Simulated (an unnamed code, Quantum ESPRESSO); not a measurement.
# honeycomb BP, 1 layer: response to a perpendicular field, part 3 of 6

How does honeycomb BP, 1 layer respond to a gate-like field without added charge?

Quantum ESPRESSO 7.5; plane-wave DFT, RPBE, GBRV ultrasoft pseudopotentials made under PBE; geometry and cross-check by the unnamed code with PAW datasets.

So far. Step 3 (Ground state: no field): The run needed 10 iterations to bring the estimated error under 1e-09 Ry. Step 4 (Electrostatic potential): The vacuum is flat to 0.1 meV/Å, so its level is well defined. Inside the slab the curve depends on the local part of the pseudopotentials; only the vacuum level has a meaning of its own.

## Step 5: Band structure: no field

A bands run reads the converged density and follows the path given under K_POINTS.

Contents of f0.bands.in:

```
&control
  prefix = 'f0.bands'
  outdir = './out'
  pseudo_dir = './pseudo'
  calculation = 'bands'
  tefield = .true.
  dipfield = .true.
/
&system
  ibrav = 0
  nat = 2
  ntyp = 2
  ecutwfc = 40
  ecutrho = 200
  input_dft = 'rpbe'
  occupations = 'smearing'
  smearing = 'fd'
  degauss = 0.004
  edir = 3
  emaxpos = 0.97
  eopreg = 0.04
  eamp = 0.0
  nbnd = 10
/
&electrons
  conv_thr = 1e-07
  mixing_beta = 0.4
  electron_maxstep = 120
  mixing_mode = 'local-TF'
/
ATOMIC_SPECIES
  P   30.9738  p_pbe_v1.5.uspp.F.UPF
  B   10.8100  b_pbe_v1.4.uspp.F.UPF
CELL_PARAMETERS angstrom
  3.21398541805985 0.00000000000000 0.00000000000000
  -1.60699270902992 2.78339301943258 0.00000000000000
  0.00000000000000 0.00000000000000 17.00000000000000
ATOMIC_POSITIONS crystal
  P   0.666666666667 0.333333333333 0.500000006271
  B   0.333333333333 0.666666666667 0.499999993729
K_POINTS crystal_b
4
  0.0000000000 0.0000000000 0.0000000000 14
  0.5000000000 0.0000000000 0.0000000000 14
  0.3333333333 0.3333333333 0.0000000000 14
  0.0000000000 0.0000000000 0.0000000000 1
```

The run is started by

```bash
cp -r out/f0.save out/f0.bands.save
cp out/f0.xml out/f0.bands.xml
OMP_NUM_THREADS=1 mpirun -n 2 pw.x -nk 2 -in f0.bands.in > f0.bands.out
```

What it wrote:

```text
[banner, memory and clock lines left out]
Program PWSCF v.7.5 starts

          URL

     Presently no symmetry can be used with electric field

     IMPORTANT: XC functional enforced from input :
     Exchange-correlation= RPBE
                           (   1   4  44   4   0   0   0)
     Any further DFT definition will be discarded
     Please, verify this is what you really want

     Atomic positions and unit cell read from directory:
     ./out/f0.bands.save/

     G-vector sticks info

     bravais-lattice index     =            0
     lattice parameter (alat)  =       6.0736  a.u.
     unit-cell volume          =    1026.2755 (a.u.)^3
     number of atoms/cell      =            2
     number of atomic types    =            2
     number of electrons       =         8.00
     number of Kohn-Sham states=           10
     kinetic-energy cutoff     =      40.0000  Ry
     charge density cutoff     =     200.0000  Ry
     Exchange-correlation= RPBE
                           (   1   4  44   4   0   0   0)

     celldm(1)=   6.073552  celldm(2)=   0.000000  celldm(3)=   0.000000
     celldm(4)=   0.000000  celldm(5)=   0.000000  celldm(6)=   0.000000

     crystal axes: (cart. coord. in units of alat)
               a(1) = (   1.000000   0.000000   0.000000 )
               a(2) = (  -0.500000   0.866025   0.000000 )
               a(3) = (   0.000000   0.000000   5.289383 )

     reciprocal axes: (cart. coord. in units 2 pi/alat)
               b(1) = (  1.000000  0.577350 -0.000000 )
               b(2) = (  0.000000  1.154701  0.000000 )
               b(3) = (  0.000000 -0.000000  0.189058 )

     PseudoPot. # 1 for P  read from file:
     ./pseudo/p_pbe_v1.5.uspp.F.UPF
     Pseudo is Ultrasoft + core correction, Zval =  5.0
     Generated by new atomic code, or converted to UPF format
     Using radial grid of  903 points,  6 beta functions with:
                l(1) =   0
                l(2) =   0
                l(3) =   1
                l(4) =   1
                l(5) =   2
                l(6) =   2
     Q(r) pseudized with  8 coefficients,  rinner =    1.300   1.300   1.300
                                                       1.300   1.300

     PseudoPot. # 2 for B  read from file:
     ./pseudo/b_pbe_v1.4.uspp.F.UPF
     Pseudo is Ultrasoft + core correction, Zval =  3.0
     Generated by new atomic code, or converted to UPF format
     Using radial grid of  781 points,  4 beta functions with:
                l(1) =   0
                l(2) =   0
                l(3) =   1
                l(4) =   1
     Q(r) pseudized with  8 coefficients,  rinner =    1.100   1.100   1.100

     atomic species   valence    mass     pseudopotential
     P                 5.00    30.97380     P ( 1.00)
     B                 3.00    10.81000     B ( 1.00)

     No symmetry found

   Cartesian axes

     site n.     atom                  positions (alat units)
         1        P      tau(   1) = (   0.5000000   0.2886751   2.6446916  )
         2        B      tau(   2) = (  -0.0000000   0.5773503   2.6446915  )

     number of k points=    43  Fermi-Dirac smearing, width (Ry)=  0.0040
                       cart. coord. in units 2pi/alat
        k(    1) = (   0.0000000   0.0000000   0.0000000), wk =   0.0465116
        k(    2) = (   0.0357143   0.0206197   0.0000000), wk =   0.0465116
        k(    3) = (   0.0714286   0.0412393   0.0000000), wk =   0.0465116
        k(    4) = (   0.1071429   0.0618590   0.0000000), wk =   0.0465116
        k(    5) = (   0.1428571   0.0824786   0.0000000), wk =   0.0465116
        k(    6) = (   0.1785714   0.1030983   0.0000000), wk =   0.0465116
        k(    7) = (   0.2142857   0.1237179   0.0000000), wk =   0.0465116
        k(    8) = (   0.2500000   0.1443376   0.0000000), wk =   0.0465116
        k(    9) = (   0.2857143   0.1649572   0.0000000), wk =   0.0465116
        k(   10) = (   0.3214286   0.1855769   0.0000000), wk =   0.0465116
        k(   11) = (   0.3571429   0.2061965   0.0000000), wk =   0.0465116
        k(   12) = (   0.3928571   0.2268162   0.0000000), wk =   0.0465116
        k(   13) = (   0.4285714   0.2474358   0.0000000), wk =   0.0465116
        k(   14) = (   0.4642857   0.2680555   0.0000000), wk =   0.0465116
        k(   15) = (   0.5000000   0.2886751   0.0000000), wk =   0.0465116
        k(   16) = (   0.4880952   0.3092948   0.0000000), wk =   0.0465116
        k(   17) = (   0.4761905   0.3299144   0.0000000), wk =   0.0465116
        k(   18) = (   0.4642857   0.3505341   0.0000000), wk =   0.0465116
        k(   19) = (   0.4523810   0.3711537   0.0000000), wk =   0.0465116
        k(   20) = (   0.4404762   0.3917734   0.0000000), wk =   0.0465116
        k(   21) = (   0.4285714   0.4123930   0.0000000), wk =   0.0465116
        k(   22) = (   0.4166667   0.4330127   0.0000000), wk =   0.0465116
        k(   23) = (   0.4047619   0.4536324   0.0000000), wk =   0.0465116
        k(   24) = (   0.3928571   0.4742520   0.0000000), wk =   0.0465116
        k(   25) = (   0.3809524   0.4948717   0.0000000), wk =   0.0465116
        k(   26) = (   0.3690476   0.5154913   0.0000000), wk =   0.0465116
        k(   27) = (   0.3571429   0.5361110   0.0000000), wk =   0.0465116
        k(   28) = (   0.3452381   0.5567306   0.0000000), wk =   0.0465116
        k(   29) = (   0.3333333   0.5773503   0.0000000), wk =   0.0465116
        k(   30) = (   0.3095238   0.5361110   0.0000000), wk =   0.0465116
        k(   31) = (   0.2857143   0.4948717   0.0000000), wk =   0.0465116
        k(   32) = (   0.2619048   0.4536324   0.0000000), wk =   0.0465116
        k(   33) = (   0.2380952   0.4123930   0.0000000), wk =   0.0465116
        k(   34) = (   0.2142857   0.3711537   0.0000000), wk =   0.0465116
        k(   35) = (   0.1904762   0.3299144   0.0000000), wk =   0.0465116
        k(   36) = (   0.1666667   0.2886751   0.0000000), wk =   0.0465116
        k(   37) = (   0.1428571   0.2474358   0.0000000), wk =   0.0465116
        k(   38) = (   0.1190476   0.2061965   0.0000000), wk =   0.0465116
        k(   39) = (   0.0952381   0.1649572   0.0000000), wk =   0.0465116
        k(   40) = (   0.0714286   0.1237179   0.0000000), wk =   0.0465116
        k(   41) = (   0.0476190   0.0824786   0.0000000), wk =   0.0465116
        k(   42) = (   0.0238095   0.0412393   0.0000000), wk =   0.0465116
        k(   43) = (   0.0000000   0.0000000   0.0000000), wk =   0.0465116

     Dense  grid:    49123 G-vectors     FFT dimensions: (  27,  27, 150)

     Smooth grid:    35133 G-vectors     FFT dimensions: (  25,  25, 135)

     The potential is recalculated from file :
     ./out/f0.bands.save/charge-density

     negative rho (up, down):  1.366E-04 0.000E+00

     Adding external electric field

     Computed dipole along edir(3) :
        Dipole               -0.0000 Ry au,         -0.0000 Debye
        Dipole field         -0.0000 Ry au,

        Potential amp.        0.0000 Ry
        Total length         30.8403 bohr

     Starting wfcs are    8 randomized atomic wfcs +    2 random wfcs

     Band Structure Calculation
     Davidson diagonalization with overlap

     ethr =  1.25E-09,  avg # of iterations = 76.4

     End of band structure calculation

          k = 0.0000 0.0000 0.0000 (  4361 PWs)   bands (ev):

   -16.5667  -7.0033  -4.5735  -4.5735   0.8086   1.7594   1.7594   1.8688
     2.1643   2.7507

          k = 0.0357 0.0206 0.0000 (  4339 PWs)   bands (ev):

   -16.5474  -6.9823  -4.6780  -4.6131   0.8311   1.7193   1.8404   1.8930
     2.1965   2.8507

          k = 0.0714 0.0412 0.0000 (  4339 PWs)   bands (ev):

   -16.4894  -6.9195  -4.9734  -4.7255   0.8972   1.6180   1.9656   2.0765
     2.2809   3.1296

          k = 0.1071 0.0619 0.0000 (  4357 PWs)   bands (ev):

   -16.3931  -6.8151  -5.4174  -4.8941   0.9995   1.4858   2.0865   2.4097
     2.4507   3.5343

          k = 0.1429 0.0825 0.0000 (  4367 PWs)   bands (ev):

   -16.2590  -6.6695  -5.9633  -5.0989   1.0908   1.3846   2.2552   2.5844
     2.9421   3.9973

          k = 0.1786 0.1031 0.0000 (  4359 PWs)   bands (ev):

   -16.0879  -6.5718  -6.4837  -5.3209   1.0182   1.4802   2.4701   2.8065
     3.5303   3.6250

          k = 0.2143 0.1237 0.0000 (  4361 PWs)   bands (ev):

   -15.8809  -7.2137  -6.2586  -5.5453   0.8503   1.7150   2.7063   2.9768
     3.0769   4.1981

          k = 0.2500 0.1443 0.0000 (  4383 PWs)   bands (ev):

   -15.6399  -7.8673  -5.9961  -5.7606   0.6724   2.0131   2.2339   3.0688
     3.3958   4.9308

          k = 0.2857 0.1650 0.0000 (  4375 PWs)   bands (ev):

   -15.3675  -8.5160  -5.9586  -5.6988   0.5039   1.5480   2.3611   3.4244
     3.7630   5.2906

          k = 0.3214 0.1856 0.0000 (  4382 PWs)   bands (ev):

   -15.0683  -9.1459  -6.1334  -5.3710   0.3532   0.8749   2.7551   3.8308
     4.1783   5.6892

          k = 0.3571 0.2062 0.0000 (  4390 PWs)   bands (ev):

   -14.7496  -9.7424  -6.2809  -5.0201   0.2252   0.2327   3.1915   4.2838
     4.6407   6.1273

          k = 0.3929 0.2268 0.0000 (  4384 PWs)   bands (ev):

   -14.4252 -10.2872  -6.3982  -4.6599  -0.3592   0.1229   3.6653   4.7808
     5.1479   6.5949

          k = 0.4286 0.2474 0.0000 (  4404 PWs)   bands (ev):

   -14.1212 -10.7507  -6.4832  -4.3176  -0.8695   0.0486   4.1652   5.3179
     5.6890   6.5596

          k = 0.4643 0.2681 0.0000 (  4404 PWs)   bands (ev):

   -13.8868 -11.0817  -6.5347  -4.0483  -1.2406   0.0035   4.6544   5.8856
     6.0263   6.4265

          k = 0.5000 0.2887 0.0000 (  4428 PWs)   bands (ev):

   -13.7945 -11.2062  -6.5520  -3.9403  -1.3827  -0.0116   4.9360   5.8216
     6.3675   6.6174

          k = 0.4881 0.3093 0.0000 (  4416 PWs)   bands (ev):

   -13.7893 -11.2018  -6.5895  -3.9333  -1.3835   0.0389   4.9411   5.8288
     6.3335   6.6253

          k = 0.4762 0.3299 0.0000 (  4406 PWs)   bands (ev):

   -13.7735 -11.1885  -6.6984  -3.9124  -1.3863   0.1868   4.9564   5.8503
     6.2193   6.6492

          k = 0.4643 0.3505 0.0000 (  4410 PWs)   bands (ev):

   -13.7473 -11.1667  -6.8686  -3.8776  -1.3917   0.4218   4.9815   5.8859
     6.0085   6.6894

          k = 0.4524 0.3712 0.0000 (  4390 PWs)   bands (ev):

   -13.7113 -11.1368  -7.0865  -3.8292  -1.4011   0.7307   5.0155   5.7184
     5.9353   6.7461

          k = 0.4405 0.3918 0.0000 (  4382 PWs)   bands (ev):

   -13.6659 -11.0996  -7.3381  -3.7672  -1.4164   1.0989   5.0574   5.3899
     5.9979   6.8191

          k = 0.4286 0.4124 0.0000 (  4394 PWs)   bands (ev):

   -13.6119 -11.0562  -7.6099  -3.6921  -1.4397   1.5131   5.0561   5.1059
     6.0729   6.9086

          k = 0.4167 0.4330 0.0000 (  4410 PWs)   bands (ev):

   -13.5506 -11.0082  -7.8899  -3.6043  -1.4736   1.9607   4.7374   5.1591
     6.1588   7.0143

          k = 0.4048 0.4536 0.0000 (  4410 PWs)   bands (ev):

   -13.4833 -10.9579  -8.1669  -3.5047  -1.5206   2.4292   4.4465   5.2152
     6.2533   7.1363

          k = 0.3929 0.4743 0.0000 (  4410 PWs)   bands (ev):

   -13.4125 -10.9086  -8.4300  -3.3946  -1.5828   2.9045   4.1918   5.2727
     6.3529   7.2746

          k = 0.3810 0.4949 0.0000 (  4418 PWs)   bands (ev):

   -13.3411 -10.8646  -8.6676  -3.2762  -1.6606   3.3674   3.9795   5.3329
     6.4512   7.4290

          k = 0.3690 0.5155 0.0000 (  4422 PWs)   bands (ev):

   -13.2734 -10.8307  -8.8674  -3.1541  -1.7519   3.7884   3.8136   5.4018
     6.5386   7.5643

          k = 0.3571 0.5361 0.0000 (  4426 PWs)   bands (ev):

   -13.2152 -10.8111  -9.0172  -3.0368  -1.8487   3.6960   4.1226   5.4903
     6.6045   7.5817

          k = 0.3452 0.5567 0.0000 (  4416 PWs)   bands (ev):

   -13.1738 -10.8058  -9.1080  -2.9424  -1.9323   3.6268   4.3237   5.5906
     6.6499   7.5880

          k = 0.3333 0.5774 0.0000 (  4398 PWs)   bands (ev):

   -13.1581 -10.8070  -9.1374  -2.9027  -1.9690   3.6044   4.3841   5.6408
     6.6773   7.6252

          k = 0.3095 0.5361 0.0000 (  4422 PWs)   bands (ev):

   -13.2343 -10.7697  -9.0377  -3.0749  -1.8018   3.6864   4.2223   5.4401
     6.3764   7.4684

          k = 0.2857 0.4949 0.0000 (  4412 PWs)   bands (ev):

   -13.4659 -10.6014  -8.7905  -3.4633  -1.4085   3.8769   3.9070   5.0152
     5.7635   6.6941

          k = 0.2619 0.4536 0.0000 (  4408 PWs)   bands (ev):

   -13.8084 -10.2901  -8.4529  -3.9219  -0.9085   3.4637   4.2133   4.5060
     5.1822   6.0061

          k = 0.2381 0.4124 0.0000 (  4408 PWs)   bands (ev):

   -14.2010  -9.8682  -8.0566  -4.3930  -0.3395   3.0385   3.9606   4.4680
     4.6871   5.4922

          k = 0.2143 0.3712 0.0000 (  4404 PWs)   bands (ev):

   -14.6017  -9.3657  -7.6206  -4.8502   0.2848   2.6328   3.4208   4.2621
     4.3136   4.8743

          k = 0.1905 0.3299 0.0000 (  4390 PWs)   bands (ev):

   -14.9863  -8.8028  -7.1596  -5.2786   0.9562   2.2651   2.9179   3.8774
     3.8850   4.3211

          k = 0.1667 0.2887 0.0000 (  4362 PWs)   bands (ev):

   -15.3409  -8.1941  -6.6876  -5.6688   1.6664   1.9463   2.4698   3.4282
     3.5418   3.8344

          k = 0.1429 0.2474 0.0000 (  4358 PWs)   bands (ev):

   -15.6574  -7.5528  -6.2206  -6.0149   1.6796   2.0914   2.4044   3.0235
     3.2232   3.4153

          k = 0.1190 0.2062 0.0000 (  4356 PWs)   bands (ev):

   -15.9306  -6.8943  -6.3126  -5.7766   1.4547   1.8047   2.6702   2.9242
     3.0610   3.1612

          k = 0.0952 0.1650 0.0000 (  4358 PWs)   bands (ev):

   -16.1574  -6.5591  -6.2395  -5.3758   1.2505   1.6377   2.3837   2.6482
     2.7577   3.8962

          k = 0.0714 0.1237 0.0000 (  4356 PWs)   bands (ev):

   -16.3356  -6.7526  -5.6203  -5.0390   1.0680   1.5894   2.1590   2.3860
     2.5020   3.8341

          k = 0.0476 0.0825 0.0000 (  4355 PWs)   bands (ev):

   -16.4637  -6.8916  -5.0867  -4.7847   0.9268   1.6289   1.9979   2.1082
     2.3192   3.2617

          k = 0.0238 0.0412 0.0000 (  4337 PWs)   bands (ev):

   -16.5409  -6.9753  -4.7113  -4.6269   0.8386   1.7113   1.8620   1.9011
     2.2066   2.8838

          k = 0.0000 0.0000 0.0000 (  4361 PWs)   bands (ev):

   -16.5667  -7.0033  -4.5735  -4.5735   0.8086   1.7594   1.7594   1.8688
     2.1643   2.7507

     XML data file, pseudopotentials, collected wavefunctions

Note: The following floating-point exceptions are signalling: IEEE_UNDERFLOW_FLAG IEEE_DENORMAL
Note: The following floating-point exceptions are signalling: IEEE_UNDERFLOW_FLAG IEEE_DENORMAL
```

Band numbers count within the set of bands kept for display. Electronic bands along the path, in eV, zero at the highest filled level of the SCF mesh; v1 is the highest filled band, c1 the lowest empty one:

| point | v3 | v2 | v1 | c1 | c2 | c3 | c4 |
| --- | --- | --- | --- | --- | --- | --- | --- |
| Γ | -4.10 | -1.67 | -1.67 | 3.71 | 4.66 | 4.66 | 4.77 |
| halfway | -4.96 | -3.09 | -2.86 | 3.58 | 4.92 | 5.14 | 5.97 |
| M | -8.30 | -3.65 | -1.04 | 1.52 | 2.89 | 7.84 | 8.72 |
| halfway | -8.11 | -4.99 | -0.70 | 1.43 | 4.86 | 7.64 | 8.06 |
| K | -7.90 | -6.23 | 0.00 | 0.93 | 6.51 | 7.29 | 8.54 |
| halfway | -5.29 | -3.78 | -2.77 | 4.57 | 4.85 | 5.37 | 6.33 |
| Γ | -4.10 | -1.67 | -1.67 | 3.71 | 4.66 | 4.66 | 4.77 |

The electronic bands as a text plot (rows in eV, shown from -8.0 to 5.7 only):

```
    5.4 |++++++++++++               +            ++++++++++++++++
    4.8 |+++++   +++               +                +++++++++++++
    4.2 |    ++++   +            ++                     +++++
    3.7 |+++++  +++++++         +                  +         ++++
    3.1 |            +++++++++++                 ++
    2.5 |               ++                     ++
    2.0 |                 +                   +
    1.4 |                  ++++++++++++     ++
    0.8 |                              +++++
    0.2 |                                *
   -0.3 |                           ***** ****
   -0.9 |                  *********          *
   -1.5 |**               *                    **             ***
   -2.0 | ******       ***                       **        *****
   -2.6 |    *  *******                            ***  *****
   -3.2 |     ** *******                              *****
   -3.7 |  ******       ********                    **  ******
   -4.3 |**      **             **                 *          ***
   -4.9 |          *              **           ****   **
   -5.4 |           *               **        *     **
   -6.0 |            **               ********     *
   -6.6 |              *                         **
   -7.1 |               **                    ***
   -7.7 |                 *           ********
         Γ                   M           K                      Γ
```

Along this path the valence top lies at K and the conduction bottom at K.

## Step 6: Self-consistent run: field 0.1 V/Å

eamp is the field in Hartree atomic units (1 a.u. = 51.42 V/Å). With dipfield on, it is the field in the vacuum beside an isolated sheet. The run starts from the density of the one before.

Contents of f1.in:

```
&control
  prefix = 'f1'
  outdir = './out'
  pseudo_dir = './pseudo'
  calculation = 'scf'
  tprnfor = .true.
  tefield = .true.
  dipfield = .true.
/
&system
  ibrav = 0
  nat = 2
  ntyp = 2
  ecutwfc = 40
  ecutrho = 200
  input_dft = 'rpbe'
  occupations = 'smearing'
  smearing = 'fd'
  degauss = 0.004
  edir = 3
  emaxpos = 0.97
  eopreg = 0.04
  eamp = 0.00194469
/
&electrons
  conv_thr = 1e-09
  mixing_beta = 0.4
  electron_maxstep = 120
  mixing_mode = 'plain'
  startingpot = 'file'
/
ATOMIC_SPECIES
  P   30.9738  p_pbe_v1.5.uspp.F.UPF
  B   10.8100  b_pbe_v1.4.uspp.F.UPF
CELL_PARAMETERS angstrom
  3.21398541805985 0.00000000000000 0.00000000000000
  -1.60699270902992 2.78339301943258 0.00000000000000
  0.00000000000000 0.00000000000000 17.00000000000000
ATOMIC_POSITIONS crystal
  P   0.666666666667 0.333333333333 0.500000006271
  B   0.333333333333 0.666666666667 0.499999993729
K_POINTS automatic
  12 12 1 0 0 0
```

The run is started by

```bash
cp -r out/f0.save out/f1.save
OMP_NUM_THREADS=1 mpirun -n 2 pw.x -nk 2 -in f1.in > f1.out
```

What it wrote:

```text
[banner, memory and clock lines left out]
Program PWSCF v.7.5 starts
[...]
number of electrons       =         8.00
     number of Kohn-Sham states=            8
     kinetic-energy cutoff     =      40.0000  Ry
     charge density cutoff     =     200.0000  Ry
[...]
number of k points=    74  Fermi-Dirac smearing, width (Ry)=  0.0040
[...]
Dense  grid:    49123 G-vectors     FFT dimensions: (  27,  27, 150)
[...]
The initial density is read from file :
[...]
negative rho (up, down):  1.366E-04 0.000E+00
[...]
Starting wfcs are    8 randomized atomic wfcs
[...]
negative rho (up, down):  1.368E-04 0.000E+00
[...]
estimated scf accuracy    <       0.00051675 Ry
[...]
negative rho (up, down):  1.370E-04 0.000E+00
[...]
estimated scf accuracy    <       0.00016575 Ry
[...]
negative rho (up, down):  1.371E-04 0.000E+00
[...]
estimated scf accuracy    <       0.00000112 Ry
[...]
negative rho (up, down):  1.368E-04 0.000E+00
[...]
estimated scf accuracy    <       0.00000126 Ry
[...]
negative rho (up, down):  1.367E-04 0.000E+00
[...]
estimated scf accuracy    <       0.00000007 Ry
[...]
negative rho (up, down):  1.366E-04 0.000E+00
[...]
estimated scf accuracy    <       0.00000008 Ry
[...]
negative rho (up, down):  1.366E-04 0.000E+00
[...]
estimated scf accuracy    <          1.2E-09 Ry
[...]
negative rho (up, down):  1.366E-04 0.000E+00
[...]
estimated scf accuracy    <          2.1E-09 Ry
[...]
negative rho (up, down):  1.365E-04 0.000E+00
[...]
Computed dipole along edir(3) :
        Dipole                0.0248 Ry au,          0.0631 Debye
        Dipole field          0.0003 Ry au,
        E field amplitude [Ha a.u.]:  1.9447E-03
        Potential amp.        0.1012 Ry
        Total length         30.8403 bohr
[...]
the Fermi energy is    -2.4220 ev
!    total energy              =     -21.94997505 Ry
     estimated scf accuracy    <          1.1E-11 Ry
     smearing contrib. (-TS)   =      -0.00000040 Ry
     internal energy E=F+TS    =     -21.94997464 Ry
[...]
one-electron contribution =    -100.72957068 Ry
     hartree contribution      =      51.48194904 Ry
     xc contribution           =      -8.89457693 Ry
     ewald contribution        =      36.19231294 Ry
     electric field correction =      -0.00008901 Ry
     convergence has been achieved in   9 iterations
     negative rho (up, down):  1.365E-04 0.000E+00
[...]
Total force =     0.000088     Total SCF correction =     0.000008
[...]
```

This step gave:

| Property | Result |
| --- | --- |
| free energy | -298.6446 eV |
| Fermi energy | -2.422 eV |
| dipole along the normal | 0.01314 e·Å |
| valence top, on the run's zero | -2.889 eV |
| conduction bottom, on the run's zero | -1.955 eV |

The dipole goes from -0.0000 to 0.0131 e Å, 0.1314 e Å per V/Å.

[end of part 3 of 6]

[Logs are printed without paths, hosts, clocks, repeated set-up lines and the standing remarks that a program may print on its own settings, such as how far it seeks lower states.]

[Hosts, paths, dates, database ids (printed as entryN), source tags and the programs' standing remarks are cut or masked in the printed files.]

[Maps of the electrostatic potential energy from the unnamed code leave out the sawtooth potential of an applied field or a dipole correction, so their vacuum need not be flat; planar profiles and work functions include it.]
